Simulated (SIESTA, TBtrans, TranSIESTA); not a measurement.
# Green-function transport: 9 atomic layers of ZnSe(001), Se-terminated, between Fe(100) leads, part 2 of 2

How much does the conductance of 9 atomic layers of ZnSe(001), Se-terminated, between Fe(100) leads change when one lead's moments are turned? The current runs along the third cell vector; the first and last atoms are layers of the leads.

SIESTA 5.4.2, TranSIESTA 5.4.2 and TBtrans 5.4.2; LDA, numerical atomic orbitals (SZP), PseudoDojo norm-conserving files converted to PSML; Green functions with half-infinite leads (the session's first sound run).

So far, conductance (G₀): step 4 (transmission at zero bias, case parallel) 0.00324.

## Step 5: The second electrode, moments turned, case antiparallel

This step: LDA, numerical atomic orbitals (SZP), PseudoDojo norm-conserving files converted to PSML; periodic bulk run (SIESTA 5.4.2).

System of this step: principal layer of the right lead, moments turned. The cell holds 12 atoms: 12 Fe. Its edges and angles: a = 4.002 Å, b = 4.002 Å, c = 8.490 Å, α = 90.0°, β = 90.0°, γ = 90.0°. The structure's axis is c.

With opposed moments the two leads differ, so the upper one needs an electrode run of its own, started with the moments turned.

The input, ELECR.fdf:

```
SystemLabel ELECR
NumberOfAtoms 12
NumberOfSpecies 3
%block ChemicalSpeciesLabel
  1 26 Fe
  2 34 Se
  3 30 Zn
%endblock ChemicalSpeciesLabel
LatticeConstant 1.0 Ang
%block LatticeVectors
  4.002224 0.000000 0.000000
  0.000000 4.002224 0.000000
  0.000000 0.000000 8.490000
%endblock LatticeVectors
AtomicCoordinatesFormat Ang
%block AtomicCoordinatesAndAtomicSpecies
  0.000000 0.000000 0.707500 1
  2.001112 2.001112 0.707500 1
  2.001112 0.000000 2.122500 1
  0.000000 2.001112 2.122500 1
  0.000000 0.000000 3.537500 1
  2.001112 2.001112 3.537500 1
  2.001112 0.000000 4.952500 1
  0.000000 2.001112 4.952500 1
  0.000000 0.000000 6.367500 1
  2.001112 2.001112 6.367500 1
  2.001112 0.000000 7.782500 1
  0.000000 2.001112 7.782500 1
%endblock AtomicCoordinatesAndAtomicSpecies
%block DM.InitSpin
  1 -2.50
  2 -2.50
  3 -2.50
  4 -2.50
  5 -2.50
  6 -2.50
  7 -2.50
  8 -2.50
  9 -2.50
  10 -2.50
  11 -2.50
  12 -2.50
%endblock DM.InitSpin
XC.Functional LDA
XC.Authors PW92
PAO.BasisSize SZP
PAO.EnergyShift 0.01 Ry
PAO.SplitNorm 0.15
Mesh.Cutoff 300 Ry
ElectronicTemperature 300 K
Spin polarized
MaxSCFIterations 200
SCF.MustConverge true
SCF.DM.Tolerance 0.0001
SCF.H.Tolerance 0.001 eV
SCF.Mixer.Method Pulay
SCF.Mixer.Weight 0.05
SCF.Mixer.History 10
WriteMullikenPop 1
%block kgrid.MonkhorstPack
  6 0 0 0.0
  0 6 0 0.0
  0 0 12 0.0
%endblock kgrid.MonkhorstPack
Diag.ParallelOverK true
TS.HS.Save true
TS.DE.Save true
```

Run with:

```bash
> OMP_NUM_THREADS=1 mpirun -n 4 siesta ELECR.fdf > antiparallel.lead2.out
```

The job ended after 51 s (4 MPI ranks of Arm Neoverse V1, shared host; peak memory 0.86 GiB).

Numbers from this step:

```
orbitals : 156
```

Mulliken moment by atom:

| atom | Mulliken moment (μB) |
| --- | --- |
| Fe1 | -2.11 |
| Fe2 | -2.11 |
| Fe3 | -2.11 |
| Fe4 | -2.11 |
| Fe5 | -2.11 |
| Fe6 | -2.11 |
| Fe7 | -2.11 |
| Fe8 | -2.11 |
| Fe9 | -2.11 |
| Fe10 | -2.11 |
| Fe11 | -2.11 |
| Fe12 | -2.11 |

## Step 6: The junction at zero bias, case antiparallel

This step: LDA, numerical atomic orbitals (SZP), PseudoDojo norm-conserving files converted to PSML; open system by non-equilibrium Green functions (TranSIESTA 5.4.2).

System of this step: 9 atomic layers of ZnSe(001), Se-terminated, between Fe(100) leads, antiparallel. The cell holds 43 atoms: 34 Fe, 5 Se and 4 Zn. Its edges and angles: a = 4.002 Å, b = 4.002 Å, c = 37.584 Å, α = 90.0°, β = 90.0°, γ = 90.0°. Regions: left electrode layer, 12 atoms (12 Fe); scattering region, 19 atoms (10 Fe, 5 Se and 4 Zn); right electrode layer, 12 atoms (12 Fe). The structure's axis is c.

Changed here: antiparallel.

The input, DEV.fdf:

```
SystemLabel DEV
NumberOfAtoms 43
NumberOfSpecies 3
%block ChemicalSpeciesLabel
  1 26 Fe
  2 34 Se
  3 30 Zn
%endblock ChemicalSpeciesLabel
LatticeConstant 1.0 Ang
%block LatticeVectors
  4.002224 0.000000 0.000000
  0.000000 4.002224 0.000000
  0.000000 0.000000 37.583970
%endblock LatticeVectors
AtomicCoordinatesFormat Ang
%block AtomicCoordinatesAndAtomicSpecies
  0.000000 0.000000 0.707500 1
  2.001112 2.001112 0.707500 1
  2.001112 0.000000 2.122500 1
  0.000000 2.001112 2.122500 1
  0.000000 0.000000 3.537500 1
  2.001112 2.001112 3.537500 1
  2.001112 0.000000 4.952500 1
  0.000000 2.001112 4.952500 1
  0.000000 0.000000 6.367500 1
  2.001112 2.001112 6.367500 1
  2.001112 0.000000 7.782500 1
  0.000000 2.001112 7.782500 1
  0.000000 0.000000 9.197500 1
  2.001112 2.001112 9.197500 1
  2.001112 0.000000 10.612500 1
  0.000000 2.001112 10.612500 1
  0.000000 0.000000 12.272485 2
  2.001112 0.000000 13.725485 3
  2.001112 2.001112 15.178485 2
  0.000000 2.001112 16.631485 3
  0.000000 0.000000 18.084485 2
  2.001112 0.000000 19.537485 3
  2.001112 2.001112 20.990485 2
  0.000000 2.001112 22.443485 3
  0.000000 0.000000 23.896485 2
  2.001112 0.000000 25.556470 1
  0.000000 2.001112 25.556470 1
  0.000000 0.000000 26.971470 1
  2.001112 2.001112 26.971470 1
  2.001112 0.000000 28.386470 1
  0.000000 2.001112 28.386470 1
  0.000000 0.000000 29.801470 1
  2.001112 2.001112 29.801470 1
  2.001112 0.000000 31.216470 1
  0.000000 2.001112 31.216470 1
  0.000000 0.000000 32.631470 1
  2.001112 2.001112 32.631470 1
  2.001112 0.000000 34.046470 1
  0.000000 2.001112 34.046470 1
  0.000000 0.000000 35.461470 1
  2.001112 2.001112 35.461470 1
  2.001112 0.000000 36.876470 1
  0.000000 2.001112 36.876470 1
%endblock AtomicCoordinatesAndAtomicSpecies
%block DM.InitSpin
  1 2.50
  2 2.50
  3 2.50
  4 2.50
  5 2.50
  6 2.50
  7 2.50
  8 2.50
  9 2.50
  10 2.50
  11 2.50
  12 2.50
  13 2.50
  14 2.50
  15 2.50
  16 2.50
  26 -2.50
  27 -2.50
  28 -2.50
  29 -2.50
  30 -2.50
  31 -2.50
  32 -2.50
  33 -2.50
  34 -2.50
  35 -2.50
  36 -2.50
  37 -2.50
  38 -2.50
  39 -2.50
  40 -2.50
  41 -2.50
  42 -2.50
  43 -2.50
%endblock DM.InitSpin
XC.Functional LDA
XC.Authors PW92
PAO.BasisSize SZP
PAO.EnergyShift 0.01 Ry
PAO.SplitNorm 0.15
Mesh.Cutoff 300 Ry
ElectronicTemperature 300 K
Spin polarized
MaxSCFIterations 200
SCF.MustConverge true
SCF.DM.Tolerance 0.002
SCF.H.Tolerance 0.03 eV
TS.SCF.DM.Tolerance 0.0001
TS.SCF.H.Tolerance 2.205e-04 Ry
SCF.Mixer.Method Pulay
SCF.Mixer.Weight 0.05
SCF.Mixer.History 10
WriteMullikenPop 1
%block kgrid.MonkhorstPack
  6 0 0 0.0
  0 6 0 0.0
  0 0 2 0.0
%endblock kgrid.MonkhorstPack
%block TS.Elecs
  Left
  Right
%endblock TS.Elecs
%block TS.Elec.Left
  HS ELEC.TSHS
  DM-init bulk
  chemical-potential Left
  semi-inf-direction -A3
  electrode-position 1
  bulk true
  Eta 0.0001 eV
  Out-of-core true
  tbt.Out-of-core false
%endblock TS.Elec.Left
%block TS.Elec.Right
  HS ELECR.TSHS
  DM-init bulk
  chemical-potential Right
  semi-inf-direction +A3
  electrode-position end -1
  bulk true
  Eta 0.0001 eV
  Out-of-core true
  tbt.Out-of-core false
%endblock TS.Elec.Right
%block TS.ChemPots
  Left
  Right
%endblock TS.ChemPots
%block TS.ChemPot.Left
  mu V/2
  contour.eq
    begin
      C-Left
      T-Left
    end
%endblock TS.ChemPot.Left
%block TS.Contour.C-Left
  part circle
  from -150.0 eV + V/2 to -10 kT + V/2
  points 40
  method g-legendre
%endblock TS.Contour.C-Left
%block TS.Contour.T-Left
  part tail
  from prev to inf
  points 10
  method g-fermi
%endblock TS.Contour.T-Left
%block TS.ChemPot.Right
  mu -V/2
  contour.eq
    begin
      C-Right
      T-Right
    end
%endblock TS.ChemPot.Right
%block TS.Contour.C-Right
  part circle
  from -150.0 eV - V/2 to -10 kT - V/2
  points 40
  method g-legendre
%endblock TS.Contour.C-Right
%block TS.Contour.T-Right
  part tail
  from prev to inf
  points 10
  method g-fermi
%endblock TS.Contour.T-Right
TS.Elecs.Neglect.Principal true
TS.Contours.Eq.Pole 2.5 eV
%block TS.Contours.nEq
  neq
%endblock TS.Contours.nEq
%block TS.Contour.nEq.neq
  part line
  from -|V|/2 - 5 kT to |V|/2 + 5 kT
  delta 0.02 eV
  method mid-rule
%endblock TS.Contour.nEq.neq
Diag.ParallelOverK true
SaveElectrostaticPotential true
DM.UseSaveDM true
SolutionMethod transiesta
TS.Voltage 0 eV
TS.SCF.dQ.Converge false
TS.Contours.nEq.Eta 0.005 eV
```

Run with:

```bash
> OMP_NUM_THREADS=1 mpirun -n 4 siesta DEV.fdf > antiparallel.scf0.out
```

The job ended after 28 min (4 MPI ranks; peak memory 1.4 GiB).

This step gave:

- orbitals: 564
- excess charge of the open region: 0.0396 e

Mulliken moment by element, in μB:

| element | atoms | mean | spread (r.m.s.) | least | largest |
| --- | --- | --- | --- | --- | --- |
| Fe | 34 | -0.12 | 2.19 | -2.71 | 2.71 |
| Se | 5 | 0.00 | 0.02 | -0.03 | 0.03 |
| Zn | 4 | 0.00 | 0.02 | -0.02 | 0.02 |

The atoms farthest from the mean of their element:

| atom | x, y, z (Å) | Mulliken moment (μB) |
| --- | --- | --- |
| Fe15 | 2.00, 0.00, 10.61 | 2.71 |
| Fe16 | 0.00, 2.00, 10.61 | 2.67 |
| Fe27 | 0.00, 2.00, 25.56 | -2.71 |
| Fe26 | 2.00, 0.00, 25.56 | -2.67 |
| Fe14 | 2.00, 2.00, 9.20 | 2.27 |
| Fe12 | 0.00, 2.00, 7.78 | 2.13 |
| Fe11 | 2.00, 0.00, 7.78 | 2.12 |
| Fe13 | 0.00, 0.00, 9.20 | 2.11 |

The open region is not held to a fixed charge; it ends 0.040 electron over neutrality, which can shift levels.

## Step 7: Transmission at zero bias, case antiparallel

This step: LDA, numerical atomic orbitals (SZP), PseudoDojo norm-conserving files converted to PSML; open system by non-equilibrium Green functions (TBtrans 5.4.2).

The input, TBT.fdf:

```
TS.Voltage 0 eV
%block TBT.k
  12 0 0 0.0
  0 12 0 0.0
  0 0 1 0.0
%endblock TBT.k
%block TBT.Contour.line
  from -1.02 eV to 1.02 eV
  delta 0.04 eV
  method mid-rule
%endblock TBT.Contour.line
TBT.T.Bulk true
TBT.DOS.Gf true
TBT.T.Eig 0
TBT.Elecs.Eta 0.0001 eV
%include DEV.fdf
```

Run with:

```bash
> OMP_NUM_THREADS=1 mpirun -n 4 tbtrans TBT.fdf > antiparallel.tbt0.out
```

It took 12 min on 4 MPI ranks; peak memory 0.27 GiB.

This step gave:

* transmission of spin up: 0.002889
* transmission of spin down: 0.002563
* conductance: 0.002057 G₀
* conductance per area: 9.95e11 S/m²

Each spin. Transmission against energy, zero at the Fermi level:

| energy (eV) | up | down |
| --- | --- | --- |
| -1.000 | 0.00166 | 0.00167 |
| -0.960 | 0.00147 | 0.00147 |
| -0.880 | 0.00175 | 0.00174 |
| -0.840 | 0.00223 | 0.00224 |
| -0.800 | 0.00342 | 0.00353 |
| -0.720 | 0.0114 | 0.0112 |
| -0.680 | 0.00639 | 0.00635 |
| -0.640 | 0.00348 | 0.00350 |
| -0.560 | 0.00253 | 0.00276 |
| -0.520 | 0.00183 | 0.00206 |
| -0.440 | 0.00161 | 0.00160 |
| -0.400 | 0.00188 | 0.00184 |
| -0.360 | 0.00271 | 0.00267 |
| -0.280 | 0.00467 | 0.00485 |
| -0.240 | 0.00379 | 0.00486 |
| -0.200 | 0.00110 | 0.00145 |
| -0.120 | 6.3e-4 | 6.4e-4 |
| -0.080 | 0.00115 | 0.00114 |
| -0.040 | 0.00127 | 0.00125 |
| 0.000 | 0.00289 | 0.00256 |
| 0.040 | 0.00247 | 0.00278 |
| 0.080 | 0.00153 | 0.00151 |
| 0.120 | 0.00152 | 0.00152 |
| 0.200 | 0.00494 | 0.00478 |
| 0.240 | 0.00625 | 0.00675 |
| 0.280 | 0.00357 | 0.00362 |
| 0.360 | 0.00308 | 0.00280 |
| 0.400 | 0.00102 | 0.00113 |
| 0.440 | 0.00220 | 0.00195 |
| 0.520 | 0.00331 | 0.00300 |
| 0.560 | 0.00227 | 0.00222 |
| 0.600 | 0.00434 | 0.00420 |
| 0.640 | 0.00140 | 0.00138 |
| 0.680 | 0.00316 | 0.00285 |
| 0.720 | 0.00654 | 0.00629 |
| 0.800 | 0.00851 | 0.00835 |
| 0.840 | 0.00929 | 0.00921 |
| 0.880 | 0.0102 | 0.0103 |
| 0.960 | 0.0117 | 0.0119 |
| 1.000 | 0.0102 | 0.0104 |

The conductance is 0.00206 G0, 0.64 times that of the case parallel. That is a thermal mean; T at the Fermi level itself gives 0.00273 G0, and T(E) is not smooth near it. Per area that is a resistance of 1.00 Ω µm².

## Step 8: Magnetoresistance

This step: magnetoresistance from the two alignments (SIESTA post-processed).

The two alignments give the magnetoresistance, (G parallel − G antiparallel) / G antiparallel.

Numbers from this step:

| Quantity | Value |
| --- | --- |
| conductance, parallel | 0.003238 G₀ |
| conductance, antiparallel | 0.002057 G₀ |
| magnetoresistance | 57.38 % |

## Step 9: Outcome

- conductance, parallel: 0.00324 G₀
- conductance, antiparallel: 0.00206 G₀
- magnetoresistance: 57.4 %

Turning one lead's moments takes the conductance from 0.00324 to 0.00206 G0, a magnetoresistance of (0.003238 − 0.002057) / 0.002057 = 57.4 %. In the case parallel the junction passes 0.11 % of what the lead's channels allow, which is tunnelling. Its spin polarisation (up − down)/(up + down) at the Fermi level is 13 %, and it runs from 1.2 to 75 % within 0.08 eV. The geometry stands as built, unrelaxed. In the case antiparallel T(E), summed over spins, doesn't run one way near the Fermi level; it lies from 0.0023 to 0.0055 within 0.08 eV. The transverse mesh and the energy step were not refined, so the conductance is not shown to be converged. TranSIESTA warns that the electrodes have fewer than the 20 k-points along the current that it recommends. The barrier is strained to the lead's lattice, with one termination and registry; semilocal functionals give it too small a gap. Moments are collinear throughout. Of the session's 8 records, 1 is not shown: repeated electrode runs and relaxations, cycles of the same form as earlier ones, some side tests of settings, or summaries that rest on unsound runs.

[Logs are printed without paths, hosts, clocks, repeated set-up lines and the standing remarks that a program may print on its own settings, such as how far it seeks lower states.]

[Hosts, paths, dates, database ids (printed as entryN), source tags and the programs' standing remarks are cut or masked in the printed files.]
